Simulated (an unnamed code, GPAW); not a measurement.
# Screening of a field by 1T-CoCl2 monolayer, part 2 of 2

How does 1T-CoCl2 monolayer screen a perpendicular field?

GPAW 26.7.0 and the unnamed code; unnamed-code plane waves; layer without images along its normal, relaxation of atoms and in-plane cell (the session's first sound run).

So far. Step 2 (Relaxation): The relaxation lowered the energy of the cell by 0.936 eV.

## (3) Plane waves, PBE

The work function is the vacuum plateau of the electrostatic potential less the Fermi level; a dipole layer lets the two faces have plateaus of their own.

This step: GPAW, PAW setups; slab in vacuum (GPAW 26.7.0).

The cell differs from the one that the last finished run ended in (c 27.438 → 18.517 Å).

The input, run.py:

```python
import json
import numpy as np
from ase import Atoms
from gpaw import GPAW, PW

slab = Atoms(
    ['Cl', 'Co', 'Cl'],
    positions=[
        [1.71576, 0.99060, 8.00000],
        [0.00000, 0.00000, 9.25847],
        [-0.00000, 1.98119, 10.51694]],
    cell=[[3.43152, 0.0, -0.0], [-1.71576, 2.97179, 0.0], [-0.0, 0.0, 18.5169]],
    pbc=[True, True, False],
    magmoms=[0.0, 3.0, 0.0])

slab.calc = GPAW(mode=PW(400), xc='PBE', kpts={'size': (9, 9, 1), 'gamma': True},
                 occupations={'name': 'fermi-dirac', 'width': 0.05}, nbands='140%',
                 convergence={'density': 1e-05}, maxiter=200,
                 poissonsolver={'dipolelayer': 'xy'},
                 symmetry={'tolerance': 1e-3}, txt='slab.txt')
result = {}
energy = slab.get_potential_energy()
fermi = slab.calc.get_fermi_level()
v = slab.calc.get_electrostatic_potential().mean((0, 1)) - fermi
n = slab.calc.get_pseudo_density().mean((0, 1))
L = slab.cell[2, 2]
z = np.arange(len(v)) * L / len(v)
low, high = slab.positions[:, 2].min(), slab.positions[:, 2].max()
below, above = np.interp([low - 5.8, high + 5.8], z, v)
slopes = [np.interp(x, z, np.gradient(v, z)) for x in (low - 5.8, high + 5.8)]
eps = np.array([[slab.calc.get_eigenvalues(k, s) for k in range(len(slab.calc.get_ibz_k_points()))]
                for s in range(slab.calc.get_number_of_spins())]) - fermi
top, bottom = eps[eps < 0].max(), eps[eps > 0].min()
dipole = slab.get_dipole_moment()[2]
print(f'energy {energy:.4f} eV, Fermi level {fermi:.4f} eV, dipole {dipole:.5f} e A')
print(f'potential 5.8 A off the faces, from the Fermi level: lower {below:.4f} eV, upper {above:.4f} eV')
print(f'slope of the potential there: lower {slopes[0]:.5f}, upper {slopes[1]:.5f} eV/A')
print(f'nearest levels on the mesh: {top:.4f} and {bottom:.4f} eV')
print('magnetic moment', round(slab.get_magnetic_moment(), 3))
result.update(energy=energy, fermi=fermi, dipole=dipole, below=below, above=above, slopes=slopes, edges=[top, bottom],
              z=z.tolist(), v=v.tolist(), n=n.tolist(), positions=slab.positions.tolist(),
              forces=slab.get_forces(apply_constraint=False).tolist(), moments=slab.get_magnetic_moments().tolist())
json.dump(result, open('result.json', 'w'))
```

Command:

```sh
OMP_NUM_THREADS=1 OPENBLAS_NUM_THREADS=1 python run.py
```

The log of the run:

```text
energy -13.0680 eV, Fermi level -2.6975 eV, dipole 0.00037 e A
potential 5.8 A off the faces, from the Fermi level: lower 5.8708 eV, upper 5.8636 eV
slope of the potential there: lower -0.00006, upper 0.00006 eV/A
nearest levels on the mesh: -0.1506 and 0.0394 eV
magnetic moment 2.998
```

This step gave:

```yaml
dipole_along_the_normal: 3.71e-4 e·Å
levels_nearest_the_fermi_level_on_the_mesh: -0.1506, 0.03941 eV from the Fermi level
upper_work_function: 5.864 eV
lower_work_function: 5.871 eV
site_moments: 0.1227, 2.422, 0.1227 μB
sum_of_the_site_moments: 2.667 μB
```

The electrostatic potential energy of an electron (without an applied field's), less the Fermi level, planar mean by z:

z (Å), electrostatic potential energy of an electron (without an applied field's), less the Fermi level, planar mean (eV) and a bar from the least value:
```
      0.0        5.9 ##############################
      0.5        5.9 ##############################
      1.0        5.9 ##############################
      1.5        5.9 ##############################
      2.0        5.9 ##############################
      2.5        5.9 ##############################
      3.0        5.9 ##############################
      3.5        5.9 ##############################
      4.0        5.9 ##############################
      4.5        5.9 ##############################
      5.0        5.9 ##############################
      5.5        5.9 ##############################
      6.0        5.8 ##############################
      6.5        5.6 ##############################
      7.0        4.3 ############################
      7.5       -2.2 ###################
      8.0      -15.5 
      8.5       -6.3 #############
      9.0       -9.2 #########
      9.5       -9.5 #########
     10.0       -6.1 #############
     10.5      -15.7 
     11.0       -2.6 ##################
     11.5        4.2 ############################
     12.0        5.6 ##############################
     12.5        5.8 ##############################
     13.0        5.9 ##############################
     13.5        5.9 ##############################
     14.0        5.9 ##############################
     14.5        5.9 ##############################
     15.0        5.9 ##############################
     15.5        5.9 ##############################
     16.0        5.9 ##############################
     16.5        5.9 ##############################
     17.0        5.9 ##############################
     17.5        5.9 ##############################
     18.0        5.9 ##############################
```

The pseudo valence density, planar mean by z:

z (Å), pseudo valence density, planar mean (e/Å³) and a bar from the least value:
```
     0.00       0.00 
     0.41       0.00 
     1.03       0.00 
     1.44       0.00 
     2.06       0.00 
     2.47       0.00 
     2.88       0.00 
     3.50       0.00 
     3.91       0.00 
     4.53       0.00 
     4.94       0.00 
     5.35       0.00 
     5.97       0.00 
     6.38       0.01 
     7.00       0.10 ###
     7.41       0.31 ###########
     7.82       0.46 #################
     8.44       0.53 ###################
     8.85       0.55 ####################
     9.46       0.82 ##############################
     9.88       0.50 ##################
    10.49       0.46 #################
    10.90       0.43 ################
    11.32       0.18 #######
    11.93       0.02 #
    12.34       0.01 
    12.96       0.00 
    13.37       0.00 
    13.78       0.00 
    14.40       0.00 
    14.81       0.00 
    15.43       0.00 
    15.84       0.00 
    16.25       0.00 
    16.87       0.00 
    17.28       0.00 
    17.90       0.00 
    18.31       0.00
```

Site moment by atom:

```tsv
atom	site moment (μB)
Cl1	0.12
Co2	2.42
Cl3	0.12
```

Force by atom:

```tsv
atom	x (eV/Å)	y (eV/Å)	z (eV/Å)	size
Cl1	0.00	0.00	-1.08	1.08
Co2	0.00	0.00	0.00	0.00
Cl3	0.00	0.00	1.08	1.08
```

The potential is flat to 6.3e-5 eV/Å where it is read, so the vacuum is wide enough. The geometry is the other program's minimum; here the largest force on a free atom is 1.1 eV/Å.

## (4) Field on

A uniform field along the normal polarises the slab; the atoms stay fixed, so this is the electronic response alone.

Changes to run.py since step 3:

```diff
@@ -4,2 +4,3 @@
 from gpaw import GPAW, PW
+from gpaw.external import ConstantElectricField
 
@@ -19,2 +20,3 @@
                  poissonsolver={'dipolelayer': 'xy'},
+                 external=ConstantElectricField(-0.2, [0, 0, 1]),
                  symmetry={'tolerance': 1e-3}, txt='slab.txt')
```

The log of the run:

```text
energy -13.0734 eV, Fermi level -2.6984 eV, dipole -0.04480 e A
potential 5.8 A off the faces, from the Fermi level: lower 5.4711 eV, upper 6.2663 eV
slope of the potential there: lower -0.00015, upper 0.00000 eV/A
nearest levels on the mesh: -0.1508 and 0.0388 eV
magnetic moment 2.998
```

This step gave:

```yaml
dipole_along_the_normal: -0.04480 e·Å
levels_nearest_the_fermi_level_on_the_mesh: -0.1508, 0.03877 eV from the Fermi level
site_moments: 0.1245, 2.422, 0.1210 μB
potential_below_the_slab_the_applied_field_s_own_ramp_left_out: 5.471 eV from the Fermi level
potential_above_the_slab_the_applied_field_s_own_ramp_left_out: 6.266 eV from the Fermi level
```

The electrostatic potential energy of an electron (without an applied field's), less the Fermi level, planar mean by z:

```tsv
z (Å)	electrostatic potential energy of an electron (without an applied field's), less the Fermi level, planar mean (eV)
0.0	5.87
0.5	5.47
1.0	5.47
1.5	5.47
2.0	5.47
2.5	5.47
3.0	5.47
3.5	5.47
4.0	5.47
4.5	5.47
5.0	5.47
5.5	5.46
6.0	5.42
6.5	5.20
7.0	3.98
7.5	-2.47
8.0	-15.8
8.5	-6.43
9.0	-9.25
9.5	-9.45
10.0	-5.94
10.5	-15.5
11.0	-2.30
11.5	4.58
12.0	5.95
12.5	6.20
13.0	6.25
13.5	6.26
14.0	6.27
14.5	6.27
15.0	6.27
15.5	6.27
16.0	6.27
16.5	6.27
17.0	6.27
17.5	6.27
18.0	6.27
```

Force by atom:

```tsv
atom	x (eV/Å)	y (eV/Å)	z (eV/Å)	size
Cl1	0.00	0.00	-1.05	1.05
Co2	0.00	0.00	-0.06	0.06
Cl3	0.00	0.00	1.11	1.11
```

The dipole is now -0.0448 e Å, against 3.7e-4 in the run without a field.

## (5) Field on

Changes to run.py since step 4:

```diff
@@ -20,3 +20,3 @@
                  poissonsolver={'dipolelayer': 'xy'},
-                 external=ConstantElectricField(-0.2, [0, 0, 1]),
+                 external=ConstantElectricField(-0.1, [0, 0, 1]),
                  symmetry={'tolerance': 1e-3}, txt='slab.txt')
```

The log of the run:

```text
energy -13.0700 eV, Fermi level -2.6976 eV, dipole -0.02240 e A
potential 5.8 A off the faces, from the Fermi level: lower 5.6688 eV, upper 6.0663 eV
slope of the potential there: lower -0.00011, upper 0.00004 eV/A
nearest levels on the mesh: -0.1512 and 0.0388 eV
magnetic moment 2.998
```

This step gave:

| Item | Value |
| --- | --- |
| dipole along the normal | -0.02240 e·Å |
| levels nearest the Fermi level on the mesh | -0.1512, 0.03880 eV from the Fermi level |
| site moments | 0.1236, 2.422, 0.1218 μB |
| potential below the slab, the applied field's own ramp left out | 5.669 eV from the Fermi level |
| potential above the slab, the applied field's own ramp left out | 6.066 eV from the Fermi level |

Electrostatic potential energy of an electron (without an applied field's), less the Fermi level, planar mean against z:

```tsv
z (Å)	electrostatic potential energy of an electron (without an applied field's), less the Fermi level, planar mean (eV)
0.0	5.87
0.5	5.67
1.0	5.67
1.5	5.67
2.0	5.67
2.5	5.67
3.0	5.67
3.5	5.67
4.0	5.67
4.5	5.67
5.0	5.67
5.5	5.66
6.0	5.62
6.5	5.39
7.0	4.15
7.5	-2.32
8.0	-15.6
8.5	-6.36
9.0	-9.23
9.5	-9.47
10.0	-6.00
10.5	-15.6
11.0	-2.45
11.5	4.41
12.0	5.76
12.5	6.01
13.0	6.05
13.5	6.06
14.0	6.07
14.5	6.07
15.0	6.07
15.5	6.07
16.0	6.07
16.5	6.07
17.0	6.07
17.5	6.07
18.0	6.07
```

Force by atom:

```tsv
atom	x (eV/Å)	y (eV/Å)	z (eV/Å)	size
Cl1	0.00	0.00	-1.06	1.06
Co2	0.00	0.00	-0.03	0.03
Cl3	0.00	0.00	1.10	1.10
```

The dipole is now -0.0224 e Å, against 3.7e-4 in the run without a field.

## (6) In a field

Changes to run.py since step 5:

```diff
@@ -20,3 +20,3 @@
                  poissonsolver={'dipolelayer': 'xy'},
-                 external=ConstantElectricField(-0.1, [0, 0, 1]),
+                 external=ConstantElectricField(-0.05, [0, 0, 1]),
                  symmetry={'tolerance': 1e-3}, txt='slab.txt')
```

The log of the run:

```text
energy -13.0692 eV, Fermi level -2.6974 eV, dipole -0.01120 e A
potential 5.8 A off the faces, from the Fermi level: lower 5.7679 eV, upper 5.9666 eV
slope of the potential there: lower -0.00009, upper 0.00006 eV/A
nearest levels on the mesh: -0.1514 and 0.0388 eV
magnetic moment 2.998
```

## (7) In a field

Changes to run.py since step 6:

```diff
@@ -20,3 +20,3 @@
                  poissonsolver={'dipolelayer': 'xy'},
-                 external=ConstantElectricField(-0.05, [0, 0, 1]),
+                 external=ConstantElectricField(0.05, [0, 0, 1]),
                  symmetry={'tolerance': 1e-3}, txt='slab.txt')
```

The log of the run:

```text
energy -13.0692 eV, Fermi level -2.6974 eV, dipole 0.01120 e A
potential 5.8 A off the faces, from the Fermi level: lower 5.9666 eV, upper 5.7679 eV
slope of the potential there: lower -0.00006, upper 0.00009 eV/A
nearest levels on the mesh: -0.1514 and 0.0388 eV
magnetic moment 2.998
```

## (8) In a field

Changes to run.py since step 7:

```diff
@@ -20,3 +20,3 @@
                  poissonsolver={'dipolelayer': 'xy'},
-                 external=ConstantElectricField(0.05, [0, 0, 1]),
+                 external=ConstantElectricField(0.1, [0, 0, 1]),
                  symmetry={'tolerance': 1e-3}, txt='slab.txt')
```

The log of the run:

```text
energy -13.0700 eV, Fermi level -2.6976 eV, dipole 0.02240 e A
potential 5.8 A off the faces, from the Fermi level: lower 6.0663 eV, upper 5.6687 eV
slope of the potential there: lower -0.00004, upper 0.00011 eV/A
nearest levels on the mesh: -0.1512 and 0.0388 eV
magnetic moment 2.998
```

Table of electrostatic potential energy of an electron (without an applied field's), less the Fermi level, planar mean by z:

z (Å), electrostatic potential energy of an electron (without an applied field's), less the Fermi level, planar mean (eV) and a bar from the least value:
```
      0.0        5.9 ##############################
      0.5        6.1 ##############################
      1.0        6.1 ##############################
      1.5        6.1 ##############################
      2.0        6.1 ##############################
      2.5        6.1 ##############################
      3.0        6.1 ##############################
      3.5        6.1 ##############################
      4.0        6.1 ##############################
      4.5        6.1 ##############################
      5.0        6.1 ##############################
      5.5        6.1 ##############################
      6.0        6.0 ##############################
      6.5        5.8 ##############################
      7.0        4.5 ############################
      7.5       -2.0 ###################
      8.0      -15.4 
      8.5       -6.2 #############
      9.0       -9.2 #########
      9.5       -9.5 #########
     10.0       -6.1 #############
     10.5      -15.8 
     11.0       -2.7 ##################
     11.5        4.1 ###########################
     12.0        5.4 #############################
     12.5        5.6 #############################
     13.0        5.7 #############################
     13.5        5.7 #############################
     14.0        5.7 #############################
     14.5        5.7 #############################
     15.0        5.7 #############################
     15.5        5.7 #############################
     16.0        5.7 #############################
     16.5        5.7 #############################
     17.0        5.7 #############################
     17.5        5.7 #############################
     18.0        5.7 #############################
```

The dipole is now 0.0224 e Å, against 3.7e-4 in the run without a field.

## (9) Field on

Changes to run.py since step 8:

```diff
@@ -20,3 +20,3 @@
                  poissonsolver={'dipolelayer': 'xy'},
-                 external=ConstantElectricField(0.1, [0, 0, 1]),
+                 external=ConstantElectricField(0.2, [0, 0, 1]),
                  symmetry={'tolerance': 1e-3}, txt='slab.txt')
```

The log of the run:

```text
energy -13.0734 eV, Fermi level -2.6984 eV, dipole 0.04480 e A
potential 5.8 A off the faces, from the Fermi level: lower 6.2663 eV, upper 5.4711 eV
slope of the potential there: lower -0.00000, upper 0.00015 eV/A
nearest levels on the mesh: -0.1508 and 0.0388 eV
magnetic moment 2.998
```

The dipole is now 0.0448 e Å, against 3.7e-4 in the run without a field.

## (10) In a field

Changes to run.py since step 9:

```diff
@@ -20,3 +20,3 @@
                  poissonsolver={'dipolelayer': 'xy'},
-                 external=ConstantElectricField(0.2, [0, 0, 1]),
+                 external=ConstantElectricField(0.3, [0, 0, 1]),
                  symmetry={'tolerance': 1e-3}, txt='slab.txt')
```

The log of the run:

```text
energy -13.0790 eV, Fermi level -2.6999 eV, dipole 0.06723 e A
potential 5.8 A off the faces, from the Fermi level: lower 6.4674 eV, upper 5.2742 eV
slope of the potential there: lower 0.00003, upper 0.00018 eV/A
nearest levels on the mesh: -0.1503 and 0.0387 eV
magnetic moment 2.998
```

The dipole is now 0.0672 e Å, against 3.7e-4 in the run without a field.

## (11) The series

The members are put on one axis.

This step: induced dipole against applied field (GPAW 26.7.0).

Dipole along the normal against field:

```tsv
field (V/Å)	dipole along the normal (e·Å)
-0.200	-0.0448
-0.100	-0.0224
-0.050	-0.0112
0.000	3.7e-4
0.050	0.0112
0.100	0.0224
0.200	0.0448
0.300	0.0672
```

## (12) A changed run

One more run, with changed settings.

This step: GPAW, PAW setups; slab in vacuum (GPAW 26.7.0).

Changes to run.py since step 10:

```diff
@@ -4,3 +4,2 @@
 from gpaw import GPAW, PW
-from gpaw.external import ConstantElectricField
 
@@ -17,6 +16,5 @@
 slab.calc = GPAW(mode=PW(400), xc='PBE', kpts={'size': (9, 9, 1), 'gamma': True},
-                 occupations={'name': 'fermi-dirac', 'width': 0.05}, nbands='140%',
-                 convergence={'density': 1e-05}, maxiter=200,
+                 occupations={'name': 'fermi-dirac', 'width': 1.0}, nbands='140%',
+                 convergence={'density': 1e-05}, maxiter=50,
                  poissonsolver={'dipolelayer': 'xy'},
-                 external=ConstantElectricField(0.3, [0, 0, 1]),
                  symmetry={'tolerance': 1e-3}, txt='slab.txt')
```

The log of the run:

```text
energy -13.5926 eV, Fermi level -2.0216 eV, dipole 0.00038 e A
potential 5.8 A off the faces, from the Fermi level: lower 5.3381 eV, upper 5.3309 eV
slope of the potential there: lower -0.03006, upper 0.03006 eV/A
nearest levels on the mesh: -0.0081 and 0.0126 eV
magnetic moment -0.0
```

The run finished. A setting was moved off its sound value on purpose, so it serves as a test and not as the result.

The fault put into the input: a smearing of electronvolts (width = 1.0).

The two runs compared:

```tsv
quantity	this run	sound run	difference
sum of the site moments (μB)	1.380e-7	2.6672	-2.67
```

One result that differs is the sum of the site moments, 1.4e-7 μB against 2.67 μB.

## (13) Outcome

```json
{
  "work function, upper and lower face": "5.864 and 5.871 eV",
  "dipole along the normal": "3.7e-4 e Å",
  "induced dipole per field": "0.224 e Å per V/Å",
  "out-of-plane polarisability per area, α/(ε0 A)": "3.98 Å"
}
```

In words: The field induces 0.224 e Å per V/Å, a polarisable thickness α/(ε0 A) of 3.98 Å beside 2.52 Å between the outermost nuclei. A perfect conductor would give the distance between its two image planes; a dielectric of thickness t gives t(1 - 1/ε). The induced dipole is linear in the field over this range. The starting lattice was a guess from atomic radii; the relaxation moved it by -3 %. At this geometry GPAW leaves forces of up to 1.1 eV/Å on free atoms, so it isn't GPAW's own minimum, and dipole and steps would shift on relaxing there. The small printed dipole stands for a step of -6.6 meV from the lower to the upper face, and the probes find -7.2 meV; values this small are near the numerical noise of both. One magnetic start was tried; another order may lie lower. The layer's cell and atoms come from the relaxation; spin-orbit coupling and temperature are left out.

[Logs are printed without paths, hosts, clocks, repeated set-up lines and the standing remarks that a program may print on its own settings, such as how far it seeks lower states.]

[Hosts, paths, dates, database ids (printed as entryN), source tags and the programs' standing remarks are cut or masked in the printed files.]
